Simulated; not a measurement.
# The alpha-In2Se3 ferroelectric layer bilayer (AB) between two gates, part 3 of 3

Aim: screening and gap of the neutral alpha-In2Se3 ferroelectric layer bilayer (AB) between oppositely charged gates.

Plane-wave DFT, LDA, built-in PAW.

So far. Step 6 (Gated layer, displacement field 2.71 V/nm): There is no gap.

### Step 7. Gated layer, displacement field 3.62 V/nm

Input file input.yaml:

```yaml
crystal:
  lattice:
    - [3.9866864321, 0.0, 0.0]
    - [-1.9933432161, 3.4525717271, 0.0]
    - [0.0, 0.0, 63.4791513733]
  atoms:
    - { symbol: Se, position: [0.0, 0.0, 0.3717756065] }
    - { symbol: In, position: [0.3333333333, 0.6666666667, 0.3911718919] }
    - { symbol: Se, position: [0.3333333333, 0.6666666667, 0.4305616343] }
    - { symbol: In, position: [0.6666666667, 0.3333333333, 0.4562522361] }
    - { symbol: Se, position: [0.0, 0.0, 0.4770415902] }
    - { symbol: Se, position: [0.6666666667, 0.3333333333, 0.5229417349] }
    - { symbol: In, position: [0.0, 0.0, 0.5423696997] }
    - { symbol: Se, position: [0.0, 0.0, 0.5817660732] }
    - { symbol: In, position: [0.3333333333, 0.6666666667, 0.60753892] }
    - { symbol: Se, position: [0.6666666667, 0.3333333333, 0.6282243935] }
  periodic: [true, true, false]
  symmetry: { detect: true }
kpoints:
  mp_grid: { grid: [24, 24, 1] }
  band_path:
    path: [[0, 0, 0], [0.5, 0, 0], [0.33333333, 0.33333333, 0], [0, 0, 0]]
    npoints: 16
hamiltonian:
  xc: lda
scf:
  occupations: { method: fermi_dirac, width: 0.05 }
  convergence: { dr2_threshold: 1.0e-10 }
output:
  forces: true
  eigenvalues: true
  dos: { projected: true, e_range: [-3, 3], de: 0.01 }
  write_potential: true
  write_density: true
  volumetric_format: npy
  elf: true
external_charges:
  - { charge: 0, barrier: 10, axis: 3, height: 44.379, sigma: 0.25 }
  - { charge: -0.027529, axis: 3, height: 45.879, sigma: 0.5 }
  - { charge: 0, barrier: 10, axis: 3, height: 19.1, sigma: 0.25 }
  - { charge: 0.027529, axis: 3, height: 17.6, sigma: 0.5 }
```

The run is started by

```console
$ dft run input.yaml --threads 4 --pin off --max-ram 12288MiB --backend cpu --events-out ev --progress --plain --runs-dir out
```

Numbers of over 12 decimals in the logs are rounded to 6 here.

What it wrote:

```text
[...]
Crystal: 10 atoms, lattice volume = 873.747 Å³
Basis set: ecut = 420 eV, 17229 PW (Γ)
Bands: 89, of which v1, the nominal top of the filled ones, is band 74 counted from 1 (73 counted from 0)
Symmetry: 6 space group operations
[...]
k-points: 61 of 576 (time reversal used)
[...]
--- Band table (eV; the first three rows and the last of 61) ---
  k-point 0: bands = [... 70 lower, -5.8318, -5.8318, -5.6511, -5.4682, -5.4682, -4.7501, -3.7589, -3.3369, ... 11 higher]
  k-point 1: bands = [... 70 lower, -5.9389, -5.8836, -5.5540, -5.5266, -5.4481, -4.6141, -3.7058, -3.2299, ... 11 higher]
  k-point 2: bands = [... 70 lower, -6.1476, -6.0092, -5.7387, -5.4137, -5.2656, -4.3042, -3.5818, -2.9720, ... 11 higher]
  k-point 60: bands = [... 70 lower, -7.6115, -7.1537, -6.7302, -5.7493, -4.1206, -3.9928, -3.1134, -2.8739, ... 11 higher]
[key lines of the parts left out:]
SCF converged after 20 iterations
Free energy (F): -54132.676954 eV
Fermi energy:    -5.329751 eV
```

Elapsed: 5.6 min, on 4 threads of Arm Neoverse V2, shared host; peak memory 4.7 GiB.

There is no gap.

### Step 8. Gated layer, displacement field -1.81 V/nm

Edit input.yaml of step 7 so:

```diff
@@ -38,4 +38,4 @@
   - { charge: 0, barrier: 10, axis: 3, height: 44.379, sigma: 0.25 }
-  - { charge: -0.027529, axis: 3, height: 45.879, sigma: 0.5 }
+  - { charge: 0.013764, axis: 3, height: 45.879, sigma: 0.5 }
   - { charge: 0, barrier: 10, axis: 3, height: 19.1, sigma: 0.25 }
-  - { charge: 0.027529, axis: 3, height: 17.6, sigma: 0.5 }
+  - { charge: -0.013764, axis: 3, height: 17.6, sigma: 0.5 }
```

What it wrote:

```text
[...]
Crystal: 10 atoms, lattice volume = 873.747 Å³
Basis set: ecut = 420 eV, 17229 PW (Γ)
Bands: 89, of which v1, the nominal top of the filled ones, is band 74 counted from 1 (73 counted from 0)
Symmetry: 6 space group operations
[...]
k-points: 61 of 576 (time reversal used)
[...]
--- Band table (eV; the first three rows and the last of 61) ---
  k-point 0: bands = [... 70 lower, -5.9215, -5.9215, -5.5907, -5.5907, -5.5004, -4.7273, -3.7568, -3.4441, ... 11 higher]
  k-point 1: bands = [... 70 lower, -6.0432, -5.9765, -5.6647, -5.5673, -5.3733, -4.5941, -3.6954, -3.3406, ... 11 higher]
  k-point 2: bands = [... 70 lower, -6.2683, -6.1058, -5.8533, -5.5284, -5.0935, -4.2911, -3.5576, -3.0855, ... 11 higher]
  k-point 60: bands = [... 70 lower, -7.6600, -7.2191, -6.6906, -5.8948, -3.9880, -3.8351, -3.1969, -2.9379, ... 11 higher]
[key lines of the parts left out:]
SCF converged after 22 iterations
Free energy (F): -54132.799157 eV
Fermi energy:    -5.380831 eV
```

The job ended after 5.6 min (4 threads; peak memory 4.7 GiB; 22 min of CPU time).

The density of states has structure finer than the step of the table below, so its rows give means over 0.2 eV, whole bins alone (the curve runs from -3 to 1.99 eV). Peaks (eV: height): -2.58: 10.0, -1.78: 8.77, -1.32: 15.6, -0.94: 22.6, -0.53: 17.3, 1.53: 7.87, 1.96: 7.44.

Table of density of states by energy, zero at the Fermi level; means over each step:

```
energy (eV)  density of states (states/eV a cell)
       -2.8                                  6.67
       -2.6                                  7.69
       -2.4                                  7.88
       -2.2                                  8.01
       -2.0                                  6.59
       -1.8                                  6.56
       -1.6                                  5.39
       -1.4                                  7.26
       -1.2                                  7.04
       -1.0                                  8.84
       -0.8                                  2.92
       -0.6                                  5.50
       -0.4                                  3.42
       -0.2                                  2.82
        0.0                                 0.103
        0.2                                 0.147
        0.4                                 0.191
        0.6                                  1.14
        0.8                                  1.69
        1.0                                  3.25
        1.2                                  3.44
        1.4                                  4.94
        1.6                                  4.21
        1.8                                  4.64
```

There is no gap.

### Step 9. The series together

This step: plane-wave DFT, LDA, built-in PAW; response to a displacement field between two gates.

The potential behind each gate is read from every run and counted from the uncharged case.

Numbers from this step:

```
electrostatic distance between the gates : 10.36 Å
geometric distance between the gates     : 28.28 Å
```

Electron's potential behind the upper gate less behind the lower, less the value without field. Table of step of the electron's potential energy between the gates by displacement field D/eps0:

```
displacement field D/eps0 (V/nm)  step of the electron's potential energy between the gates (eV)
                           -1.81                                                           -1.89
                            0.00                                                               0
                            0.90                                                           0.943
                            1.81                                                            1.88
                            2.71                                                            2.81
                            3.62                                                            3.73
```

By hand: 3.62 V/nm over the 28.28 Å between the sheets would give 10.23 V in vacuum; the run has 3.73 V, as over 10.31 Å.

### Step 10. A changed input

This step: plane-wave DFT, LDA, built-in PAW.

A run with a changed input: it repeats the earlier run at 0.905 V/nm with scf.occupations.method from fermi_dirac to methfessel_paxton and scf.occupations.width from 0.05 to 0.2.

Edit input.yaml of step 8 so:

```diff
@@ -26,3 +26,3 @@
 scf:
-  occupations: { method: fermi_dirac, width: 0.05 }
+  occupations: { method: methfessel_paxton, width: 0.2 }
   convergence: { dr2_threshold: 1.0e-10 }
@@ -31,3 +31,2 @@
   eigenvalues: true
-  dos: { projected: true, e_range: [-3, 3], de: 0.01 }
   write_potential: true
@@ -35,7 +34,6 @@
   volumetric_format: npy
-  elf: true
 external_charges:
   - { charge: 0, barrier: 10, axis: 3, height: 44.379, sigma: 0.25 }
-  - { charge: 0.013764, axis: 3, height: 45.879, sigma: 0.5 }
+  - { charge: -0.006882, axis: 3, height: 45.879, sigma: 0.5 }
   - { charge: 0, barrier: 10, axis: 3, height: 19.1, sigma: 0.25 }
-  - { charge: -0.013764, axis: 3, height: 17.6, sigma: 0.5 }
+  - { charge: 0.006882, axis: 3, height: 17.6, sigma: 0.5 }
```

What it wrote:

```text
[...]
Crystal: 10 atoms, lattice volume = 873.747 Å³
Basis set: ecut = 420 eV, 17229 PW (Γ)
Bands: 89, of which v1, the nominal top of the filled ones, is band 74 counted from 1 (73 counted from 0)
Symmetry: 6 space group operations
[...]
k-points: 61 of 576 (time reversal used)
[...]
SCF iter   1: F=—  HF=-54134.577663 eV  |F-HF|=—  |Δ(HF+E_count)|=         —  Δρ=1.80e-2  dr2=6.88e0  ethr=3.10e-3  ⟨swp⟩=14.6  Hψ=34088  notcnv=0
[...]
SCF iter  28: F=-54132.759743 eV  HF=-54132.759743 eV  |F-HF|=2.33e-10  |Δ(HF+E_count)|=  2.91e-10  S|Δr|=    0.00e0  Δρ=3.43e-8  dr2=4.92e-11  ethr=1.00e-12  ⟨swp⟩=24.0  Hψ=50353  notcnv=0
SCF 1 converged in 28 iterations: F = -54132.759743 eV  dr2 = 4.92e-11
[...]
SCF converged after 28 iterations
Stability not checked: this state was not tested for a lower state beside it, because cold or Methfessel-Paxton smearing, or corrected tetrahedra, fill the levels in a way that the test cannot read (fill_not_monotonic; see scf.lower_state_search)
Free energy (F): -54132.759743 eV
[...]
Internal energy: -54132.765301 eV  (E = F + TS)
E sigma→0 (E₀):  -54132.761132 eV
Entropy (-TS):   0.005558 eV (0.556 meV/atom)
Fermi energy:    -5.367884 eV
[...]
--- Forces (eV/Å), atoms and charges each counted from 1 ---
  atom   1  Se    -0.00000000    -0.00000000    -0.00594822
  atom   2  In     0.00000000     0.00000000     0.00859617
  atom   3  Se    -0.00000000    -0.00000000    -0.00761782
  atom   4  In     0.00000000     0.00000000     0.00762453
  atom   5  Se     0.00000000     0.00000000    -0.00351117
  atom   6  Se     0.00000000    -0.00000000    -0.00374634
  atom   7  In    -0.00000000     0.00000000     0.00457281
  atom   8  Se     0.00000000    -0.00000000    -0.01256210
  atom   9  In     0.00000000    -0.00000000     0.00201888
  atom  10  Se     0.00000000     0.00000000     0.01008533
  external charge   1     0.00000000     0.00000000     0.00032769
  external charge   2     0.00000000     0.00000000    -0.00031135
  external charge   3     0.00000000     0.00000000    -0.00046626
  external charge   4     0.00000000     0.00000000     0.00031128
  max |Σ_I F_I| component, the external charges' with the atoms': 6.27e-4 eV/Å
--- Band table (eV; the first three rows and the last of 61) ---
  k-point 0: bands = [... 70 lower, -5.8456, -5.8456, -5.5861, -5.5003, -5.5003, -4.7339, -3.7499, -3.3685, ... 11 higher]
  k-point 1: bands = [... 70 lower, -5.9602, -5.8992, -5.5773, -5.4784, -5.4642, -4.5982, -3.6946, -3.2618, ... 11 higher]
  k-point 2: bands = [... 70 lower, -6.1812, -6.0272, -5.7665, -5.4415, -5.1928, -4.2893, -3.5670, -3.0033, ... 11 higher]
  k-point 60: bands = [... 70 lower, -7.6176, -7.1639, -6.7127, -5.7918, -4.0664, -3.9281, -3.1305, -2.8835, ... 11 higher]
```

Wall time 6.1 min (4 threads); peak memory 3.7 GiB; 24 min of CPU time.

```
                                                                                quantity  this run  earlier run  difference
potential beyond the upper barrier and gate, less the barrier, from the Fermi level (eV)     6.894        6.855       0.039
```

It moves by +0.0392 eV.

The change shows in the results, which are not taken further.

### Step 11. A changed input

An input spoilt on purpose, to show how the run answers: it repeats the earlier run at 0.905 V/nm with scf.max_iter to 1.

Edit input.yaml of step 10 so:

```diff
@@ -26,4 +26,5 @@
 scf:
-  occupations: { method: methfessel_paxton, width: 0.2 }
+  occupations: { method: fermi_dirac, width: 0.05 }
   convergence: { dr2_threshold: 1.0e-10 }
+  max_iter: 1
 output:
```

What it wrote:

```text
Engine: dft, aarch64-unknown-linux-gnu
Pseudopotentials: kind: paw
Pseudopotential: Se, paw, valence charge 16, recommended cutoff 420 eV (normal), Se.paw
Pseudopotential: In, paw, valence charge 13, recommended cutoff 420 eV (normal), In.paw
Functional definition: SPW92
  exchange = slater_x
  correlation = pw_c
Crystal: 10 atoms, lattice volume = 873.747 Å³
Basis set: ecut = 420 eV, 17229 PW (Γ)
Bands: 89, of which v1, the nominal top of the filled ones, is band 74 counted from 1 (73 counted from 0)
Symmetry: 6 space group operations
Space group: P3m1 (ITA 156), of the structure as read, at distance tolerance 9.6e-5 Å
k-points: 61 of 576 (time reversal used)
Non-local potential: Se, projectors of the file, l = 0: 2, l = 1: 2, l = 2: 3, l = 3: 1
Non-local potential: In, projectors of the file, l = 0: 2, l = 1: 2, l = 2: 2, l = 3: 2
PAW form: soft (Blöchl's): semilocal exchange-correlation on the pseudo side does not see the compensation charge
PAW frozen core: Se, regenerated for the run's functional, and the local potential with it (the file was generated under x = pbe(κ = 0.804, μ = 0.219515), c = pbe(β = 0.066725))
PAW frozen core: In, regenerated for the run's functional, and the local potential with it (the file was generated under x = pbe(κ = 0.804, μ = 0.219515), c = pbe(β = 0.066725))
PAW one-centre angular grid: Se, 590 points (default); XC on 64 Gauss nodes
PAW one-centre angular grid: In, 590 points (default); XC on 64 Gauss nodes
Initial density: superposition of atomic densities (neutral atoms: chi_scale 0, normalization atom, screened)
Initial wavefunctions: pseudopotential atomic-orbital guess
Functional: x = slater, c = lda
SCF iter   1: F=—  HF=-54134.581028 eV  |F-HF|=—  |Δ(HF+E_count)|=         —  Δρ=1.80e-2  dr2=6.87e0  ethr=3.10e-3  ⟨swp⟩=15.4  Hψ=87053  notcnv=0
preconditioner: auto → Resta (q_TF=auto, 2.029 Å⁻¹)  ε∞=1.8  [insulator: Δε(μ)=1.386 eV  Ē_g=13.409 eV  σ=0.050 eV  W_gap=1.00  n_scr=154 (ndim 8)  ℏωp=11.8 eV  f_vac=0.688  D(μ)=0.00/eV (n_scr^D=0)  ε∞_Penn≈1.8  vacuum switching on, ρ_ref=1.3e-2 e/Å³]
Error: did not converge after 1 iterations: dr2 = 6.87e0 (threshold 1.00e-10), under the density mixer `msr1`, which `scf.mixing.algorithm: auto` chose by the deck's other keys (type `scf.mixing.algorithm: msr1` to keep it); raise `scf.max_iter`, which need not help a stalled SCF, or adjust the mixing (`scf.mixing`) or, under a smearing, its width (`scf.occupations.width`, in either direction: another width is another result); this SCF holds its density and magnetisation to the symmetry operations that it keeps, and cannot end on a state that breaks one of them: if the state sought breaks one, re-run with `crystal.symmetry.detect: [rest of the remark cut]
```

The job ended after 81 s (4 threads; peak memory 3.5 GiB).

The run stopped without converging, so none of its numbers is a property of the system.

The program's message: “Error: did not converge after 1 iterations: dr2 = 6.87e0 (threshold 1.00e-10), under the density mixer `msr1`, which `scf.mixing.algorithm: auto` chose by the deck's other keys (type `scf.mixing.algor …”

The fault put into the input: too few SCF iterations.

### Step 12. What came out

```yaml
gap_with_uncharged_gates: none
electrostatic_distance_between_the_gates: 10.4 Å
geometric_distance_between_the_gates: 28.3 Å
gap_at_3p62_v_nm: none
```

In words: The stack has no gap, with or without a field of 3.6 V/nm. The layers screen the field: the voltage is that of a vacuum gap 17.9 Å narrower than the real distance. The gates are charged sheets behind model barriers, not atoms. Gaps are the smaller of those on the path and on the mesh; band edges between these points would make them smaller still. Spin-orbit coupling is left out, which matters for the bands of elements this heavy.

[Logs are printed without paths, hosts, clocks, repeated set-up lines and the standing remarks that a program may print on its own settings, such as how far it seeks lower states.]

[Hosts, paths, dates, database ids (printed as entryN), source tags and the programs' standing remarks are cut or masked in the printed files.]

[Maps of the electrostatic potential energy from the program leave out the sawtooth potential of an applied field or a dipole correction, so their vacuum need not be flat; planar profiles and work functions include it.]
